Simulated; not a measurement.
# The I–V curve of a NbC/WS2/TaN junction, part 3 of 6

What current flows through NbC/WS2/TaN, and is the curve linear and symmetric? The lower electrode is NbC rock salt(111), the upper one TaN rock salt(111); the barrier is WS2 2H layers (two layers in the relaxed core). In the first transport cell, after relaxation, the nearest pair of electrode and barrier is C–S at 3.21 Å, at a slant, too long for a bond, at the lower face and Ta–S at 2.47 Å, along the normal, at the upper one. A gap without bonds adds to the barrier. All share a net of side 3.182 Å, which strains the lower electrode by +0.0 %, the upper one by +1.8 % and the barrier by +0.4 %, against typed lattice constants near PBE's. The first steps treat the bulk electrodes alone.

PBE+D3(BJ) DFT, plane waves, PAW files (the session's first sound run).

So far: Starting point; Layer spacing of the electrode, electrode NbC rock salt(111); Layer spacing of the electrode, electrode TaN rock salt(111).

## Step 4: Relaxing the interfaces

System of this step: NbC/WS2/TaN. The cell holds 14 atoms: 2 Nb, 2 C, 4 S, 2 W, 2 Ta and 2 N. Its edges and angles: a = 3.182 Å, b = 3.182 Å, c = 38.816 Å, α = 90.0°, β = 90.0°, γ = 120.0°. Vacuum lies along c.

The starting distances are typed guesses, too rough for a quantity that is exponential in distance. A short slab in vacuum serves: only the barrier and the layers next to it are taken over, and later cells can add or drop layers in the barrier's middle. The dipole correction removes the field that unlike faces would set up across the vacuum. Dispersion is added because the sheets are held by van der Waals forces.

Contents of input.yaml:

```yaml
crystal:
  lattice:
    - [3.182, 0.0, 0.0]
    - [-1.591, 2.7556928348, 0.0]
    - [0.0, 0.0, 38.8164157699]
  atoms:
    - { symbol: Nb, position: [0.33333333, 0.66666667, 0.2060983695] }
    - { symbol: C, position: [0.66666667, 0.33333333, 0.2395644305] }
    - { symbol: Nb, position: [0.0, 0.0, 0.2730304915] }
    - { symbol: C, position: [0.33333333, 0.66666667, 0.3064965525] }
    - { symbol: S, position: [0.66666667, 0.33333333, 0.3812072114] }
    - { symbol: W, position: [0.33333333, 0.66666667, 0.4216540164] }
    - { symbol: S, position: [0.66666667, 0.33333333, 0.4621008214] }
    - { symbol: S, position: [0.33333333, 0.66666667, 0.5409334478] }
    - { symbol: W, position: [0.66666667, 0.33333333, 0.5813802528] }
    - { symbol: S, position: [0.33333333, 0.66666667, 0.6218270578] }
    - { symbol: Ta, position: [0.33333333, 0.66666667, 0.6965377167] }
    - { symbol: "N", position: [0.66666667, 0.33333333, 0.7289923547] }
    - { symbol: Ta, position: [0.0, 0.0, 0.7614469926] }
    - { symbol: "N", position: [0.33333333, 0.66666667, 0.7939016305] }
kpoints:
  mp_grid: { grid: [8, 8, 1] }
scf:
  occupations: { method: fermi_dirac, width: 0.1 }
  max_iter: 150
hamiltonian:
  xc: pbe
  dispersion: d3bj
efield:
  axis: 3
  dipole_correction: true
relax:
  f_tol: 0.04
  max_steps: 60
output:
  forces: true
```

Run with:

```console
> dft run input.yaml --threads 4 --pin off --max-ram 16384MiB --backend cpu --events-out ev --progress --plain --runs-dir out
```

Numbers of over 12 decimals in the logs are rounded to 6 here.

The log of the run:

```text
[...]
Crystal: 14 atoms, lattice volume = 340.366 Å³
Basis set: ecut = 420 eV, 6717 PW (Γ), exchange–correlation on 48×48×540 points (8 copies of the dense FFT grid, shifted against one another)
Bands: 75, of which v1, the nominal top of the filled ones, is band 61 counted from 1 (60 counted from 0)
Symmetry: 6 space group operations
[...]
k-points: 10 of 64 (time reversal used)
[...]
SCF iter   1: F=—  HF=-54625.232438 eV  |F-HF|=—  |Δ(HF+E_count)|=         —  Δρ=1.03e-2  dr2=1.59e1  ethr=1.77e-3  p=-0.078 e·Å  D=-4.13e-2 V/Å  ΔV_dip=1.60 eV  dr2_dipole=2.17e1  V_vac-E_F(+/−)=6.68/5.09 eV  ⟨swp⟩=8.2  Hψ=3784  notcnv=0
efield: sawtooth ramp at fractional position 0.9500 (placed from the atoms, in the widest stretch of the axis that holds none; the zero of the levels goes with the place), width 0.1000; the density the first Hamiltonian is built on has a dipole p = -0.078 e·Å; the dipole correction subtracts the counter field D = -4.13e-2 V/Å, which shifts the + side's vacuum level by +1.60 eV against the − side's; the planar-averaged density in the ramp window peaks in size at 1.1e-4 e/Å³
[...]
SCF iter   2: F=—  HF=-54625.414529 eV  |F-HF|=—  |Δ(HF+E_count)|=   1.82e-1  Δρ=1.75e-2  dr2=8.38e0  ethr=1.77e-3  p=-0.202 e·Å  D=-1.07e-1 V/Å  ΔV_dip=4.16 eV  dr2_dipole=9.16e0  V_vac-E_F(+/−)=8.64/4.48 eV  ⟨swp⟩=3.6  Hψ=1375  notcnv=0
[...]
SCF iter  10: F=-54625.016588 eV  HF=-54625.016599 eV  |F-HF|=1.11e-5  |Δ(HF+E_count)|=   2.08e-7  Δρ=3.31e-5  dr2=1.97e-5  ethr=3.28e-8  p=-0.153 e·Å  D=-8.11e-2 V/Å  ΔV_dip=3.15 eV  dr2_dipole=2.16e-6  V_vac-E_F(+/−)=7.63/4.48 eV  ⟨swp⟩=5.0  Hψ=2614  notcnv=0
WARN: efield: at this solve's end the planar-averaged density reaches 1.78e-5 e/Å³ inside the ramp window [0.9242, 0.0758] (bound 1e-5 e/Å³); by the running means of the window's planes the mean density over a ramp is at most 1.70e-5 e/Å³, which is held to the bound (the quickstart, § The vacuum guard, A window that rings); the window's nearer edge stands 5.06 Å from this solve's nearest atom along the axis. Its work [...]
SCF 1 converged in 10 iterations: F = -54625.016588 eV  dr2 = 1.97e-5
[...]
relax step   1: F+E_penalty+E_count = -54625.01658758 eV  Δ(F+E_penalty+E_count) = +0.000e0 eV  max|allowed force component| = 4.674e0 eV/Å  Δτ_max = 0.0000 Å  (10 SCF iters, dr2 threshold 4.00e-5 eV, accepted)
[...]
SCF iter   1: F=—  HF=-54626.878526 eV  |F-HF|=—  |Δ(HF+E_count)|=         —  Δρ=1.58e-2  dr2=3.87e0  ethr=3.10e-3  p=-0.153 e·Å  D=-8.11e-2 V/Å  ΔV_dip=3.15 eV  dr2_dipole=6.04e-1  V_vac-E_F(+/−)=7.64/4.49 eV  ⟨swp⟩=6.5  Hψ=2028  notcnv=0  defer=1
efield: sawtooth ramp at fractional position 0.9500 (handed on by an earlier solve), width 0.1000; the density the first Hamiltonian is built on has a dipole p = -0.153 e·Å; the dipole correction subtracts the counter field D = -8.11e-2 V/Å, which shifts the + side's vacuum level by +3.15 eV against the − side's; the planar-averaged density in the ramp window peaks in size at 1.0e-5 e/Å³
[...]
SCF iter   2: F=—  HF=-54627.078441 eV  |F-HF|=—  |Δ(HF+E_count)|=   2.00e-1  Δρ=1.95e-2  dr2=1.13e1  ethr=3.10e-3  p=0.000 e·Å  D=1.77e-4 V/Å  ΔV_dip=-0.01 eV  dr2_dipole=1.10e1  V_vac-E_F(+/−)=4.52/4.52 eV  ⟨swp⟩=3.8  Hψ=1470  notcnv=0  defer=1  recentre
[...]
SCF iter   8: F=-54626.566679 eV  HF=-54626.566777 eV  |F-HF|=9.77e-5  |Δ(HF+E_count)|=   1.48e-5  Δρ=5.29e-5  dr2=6.12e-5  ethr=8.20e-8  p=-0.080 e·Å  D=-4.24e-2 V/Å  ΔV_dip=1.64 eV  dr2_dipole=5.39e-5  V_vac-E_F(+/−)=6.08/4.44 eV  ⟨swp⟩=3.6  Hψ=2975  notcnv=0
[...]
SCF 2 converged in 8 iterations: F = -54626.566679 eV  dr2 = 6.12e-5
relax step   2: F+E_penalty+E_count = -54626.56667950 eV  Δ(F+E_penalty+E_count) = -1.550e0 eV  max|allowed force component| = 1.550e0 eV/Å  Δτ_max = 0.1923 Å  (8 SCF iters, dr2 threshold 1.00e-4 eV, accepted)
[...]
SCF iter   1: F=—  HF=-54627.229226 eV  |F-HF|=—  |Δ(HF+E_count)|=         —  Δρ=1.38e-2  dr2=2.93e0  ethr=2.40e-3  p=-0.080 e·Å  D=-4.24e-2 V/Å  ΔV_dip=1.64 eV  dr2_dipole=1.54e0  V_vac-E_F(+/−)=6.11/4.46 eV  ⟨swp⟩=1.0  Hψ=3155  notcnv=0
efield: sawtooth ramp at fractional position 0.9475 (placed anew in the vacuum of the place that an earlier solve handed on: the zero of the levels moves with the ramp), width 0.1000; the density the first Hamiltonian is built on has a dipole p = -0.080 e·Å; the dipole correction subtracts the counter field D = -4.24e-2 V/Å, which shifts the + side's vacuum level by +1.64 eV against the − side's; the planar-averaged density in the ramp window peaks in size at 1.1e-5 e/Å³
[...]
SCF iter   2: F=—  HF=-54627.202573 eV  |F-HF|=—  |Δ(HF+E_count)|=   2.67e-2  Δρ=7.57e-3  dr2=1.38e0  ethr=2.40e-3  p=-0.012 e·Å  D=-6.53e-3 V/Å  ΔV_dip=0.25 eV  dr2_dipole=2.42e-2  V_vac-E_F(+/−)=4.60/4.35 eV  ⟨swp⟩=3.3  Hψ=1316  notcnv=0
[...]
SCF iter   7: F=-54627.061691 eV  HF=-54627.061741 eV  |F-HF|=4.93e-5  |Δ(HF+E_count)|=   3.44e-5  Δρ=9.42e-5  dr2=8.08e-5  ethr=8.20e-8  p=-0.059 e·Å  D=-3.14e-2 V/Å  ΔV_dip=1.22 eV  dr2_dipole=1.97e-6  V_vac-E_F(+/−)=5.60/4.39 eV  ⟨swp⟩=4.5  Hψ=3314  notcnv=0
SCF 3 converged in 7 iterations: F = -54627.061691 eV  dr2 = 8.08e-5
relax step   3: F+E_penalty+E_count = -54627.06169143 eV  Δ(F+E_penalty+E_count) = -4.950e-1 eV  max|allowed force component| = 5.208e-1 eV/Å  Δτ_max = 0.1944 Å  (7 SCF iters, dr2 threshold 1.00e-4 eV, accepted)
[...]
relax step   4: F+E_penalty+E_count = -54627.14246597 eV  Δ(F+E_penalty+E_count) = -8.077e-2 eV  max|allowed force component| = 3.488e-1 eV/Å  Δτ_max = 0.1901 Å  (8 SCF iters, dr2 threshold 2.98e-5 eV, accepted)
[...]
relax step   5: F+E_penalty+E_count = -54627.17665289 eV  Δ(F+E_penalty+E_count) = -3.419e-2 eV  max|allowed force component| = 3.422e-1 eV/Å  Δτ_max = 0.1920 Å  (8 SCF iters, dr2 threshold 1.37e-5 eV, accepted)
[...]
relax step   6: F+E_penalty+E_count = -54627.20687231 eV  Δ(F+E_penalty+E_count) = -3.022e-2 eV  max|allowed force component| = 8.987e-2 eV/Å  Δτ_max = 0.1944 Å  (8 SCF iters, dr2 threshold 5.25e-5 eV, accepted)
[...]
relax step   7: F+E_penalty+E_count = -54627.20975394 eV  Δ(F+E_penalty+E_count) = -2.882e-3 eV  max|allowed force component| = 4.781e-2 eV/Å  Δτ_max = 0.0791 Å  (11 SCF iters, accepted)
[...]
relax step   8: F+E_penalty+E_count = -54627.20913871 eV  Δ(F+E_penalty+E_count) = +6.152e-4 eV  max|allowed force component| = 4.868e-2 eV/Å  Δτ_max = 0.0480 Å  (8 SCF iters, rejected (line search))
SCF iter   1: F=—  HF=-54627.212004 eV  |F-HF|=—  |Δ(HF+E_count)|=         —  Δρ=1.75e-3  dr2=1.75e-2  ethr=4.95e-5  p=-0.071 e·Å  D=-3.75e-2 V/Å  ΔV_dip=1.45 eV  dr2_dipole=9.71e-3  V_vac-E_F(+/−)=5.85/4.40 eV  ⟨swp⟩=3.3  Hψ=1759  notcnv=0  defer=1
[...]
SCF iter   8: F=-54627.210441 eV  HF=-54627.210441 eV  |F-HF|=1.92e-8  |Δ(HF+E_count)|=   5.72e-8  Δρ=3.58e-6  dr2=9.64e-8  ethr=8.20e-11  p=-0.070 e·Å  D=-3.72e-2 V/Å  ΔV_dip=1.44 eV  dr2_dipole=3.61e-9  V_vac-E_F(+/−)=5.83/4.39 eV  ⟨swp⟩=4.5  Hψ=3446  notcnv=0
SCF 9 converged in 8 iterations: F = -54627.210441 eV  dr2 = 9.64e-8
relax step   9: F+E_penalty+E_count = -54627.21044055 eV  Δ(F+E_penalty+E_count) = -6.866e-4 eV  max|allowed force component| = 1.196e-2 eV/Å  Δτ_max = 0.0158 Å  (8 SCF iters, accepted)
SCF converged after 8 iterations
Free energy (F): -54627.210441 eV
[...]
Internal energy: -54627.063402 eV  (E = F + TS)
E sigma→0 (E₀):  -54627.136921 eV
Entropy (-TS):   -0.147039 eV (-10.503 meV/atom)
Fermi energy:    6.491796 eV
Dipole field:    D = -0.037131 V/Å  (p = -0.069842 e·Å, saw-weighted, corrected)
Work function:   Φ+ = 5.8341 eV   Φ− = 4.3928 eV
Levels:          The Fermi level and band energies are counted from a zero that moves with the ramp; work functions are not
[...]
--- Forces (eV/Å), atoms counted from 1 ---
  atom   1  Nb     0.00000000    -0.00000000     0.00189228
  atom   2  C      0.00000000     0.00000000    -0.00303887
  atom   3  Nb     0.00000000    -0.00000000     0.01035637
  atom   4  C      0.00000000    -0.00000000    -0.01196619
  atom   5  S      0.00000000     0.00000000     0.00161866
  atom   6  W      0.00000000     0.00000000    -0.00659316
  atom   7  S      0.00000000    -0.00000000     0.00149873
  atom   8  S      0.00000000     0.00000000     0.00079341
  atom   9  W      0.00000000     0.00000000     0.00063165
  atom  10  S     -0.00000000     0.00000000     0.00168393
  atom  11  Ta    -0.00000000    -0.00000000    -0.00380720
  atom  12  N      0.00000000     0.00000000     0.00741281
  atom  13  Ta    -0.00000000    -0.00000000    -0.00431478
  atom  14  N      0.00000000    -0.00000000     0.00372237
  max |Σ_I F_I| component: 1.10e-4 eV/Å
--- Relaxed structure (9 steps of the walk, 8 accepted, 0 SCFs on fresh bases) ---
  F+E_penalty+E_count = -54627.21044055 eV   max|allowed force component| = 1.196e-2 eV/Å
  atoms:
    - { symbol: Nb, position: [0.333333, 0.666667, 0.225348] }
    - { symbol: C, position: [0.666667, 0.333333, 0.251141] }
    - { symbol: Nb, position: [-2.3262276632039187e-17, -1.5860329011842998e-17, 0.291182] }
    - { symbol: C, position: [0.333333, 0.666667, 0.316008] }
    - { symbol: S, position: [0.666667, 0.333333, 0.383933] }
    - { symbol: W, position: [0.333333, 0.666667, 0.424314] }
    - { symbol: S, position: [0.666667, 0.333333, 0.464516] }
    - { symbol: S, position: [0.333333, 0.666667, 0.538543] }
    - { symbol: W, position: [0.666667, 0.333333, 0.578711] }
    - { symbol: S, position: [0.333333, 0.666667, 0.619775] }
    - { symbol: Ta, position: [0.333333, 0.666667, 0.683470] }
    - { symbol: N, position: [0.666667, 0.333333, 0.715713] }
    - { symbol: Ta, position: [-5.0087673547621726e-17, -1.586032901184358e-17, 0.749888] }
    - { symbol: N, position: [0.333333, 0.666667, 0.772631] }
```

Wall time 60 s (4 threads of Arm Neoverse V1, shared host); peak memory 1 GiB.

The steps of the relaxation:

```tsv
step	energy less that of the first step (eV)	largest force component (eV/Å)
1	0.0000	4.6739
2	-1.5501	1.5498
3	-2.0451	0.5208
4	-2.1259	0.3488
5	-2.1601	0.3422
6	-2.1903	0.0899
7	-2.1932	0.0478
8	-2.1926	0.0487
9	-2.1939	0.0120
```

Relaxation step 8 was tried and not accepted.

The run keeps the 6 symmetry operations that it works with, so distortions that break them were not tested.

The atoms that moved most (Å):

```tsv
atom	dx	dy	dz	length
N14	0.000	0.000	-0.826	0.826
Nb1	0.000	0.000	0.747	0.747
Nb3	0.000	0.000	0.705	0.705
N12	0.000	0.000	-0.515	0.515
Ta11	0.000	0.000	-0.507	0.507
C2	0.000	0.000	0.449	0.449
Ta13	0.000	0.000	-0.449	0.449
C4	0.000	0.000	0.369	0.369
```

Numbers from this step:

```yaml
free_energy: -54627.2104 eV
fermi_energy: 6.492 eV
```

The largest force component on a free atom ends at 0.012 eV/Å. At one or more of this run's solves the program warned of density in the dipole ramp over its bound, where dipole, forces and levels can be off.

(Continued in part 4 of 6.)

[Logs are printed without paths, hosts, clocks, repeated set-up lines and the standing remarks that a program may print on its own settings, such as how far it seeks lower states.]

[Hosts, paths, dates, database ids (printed as entryN), source tags and the programs' standing remarks are cut or masked in the printed files.]
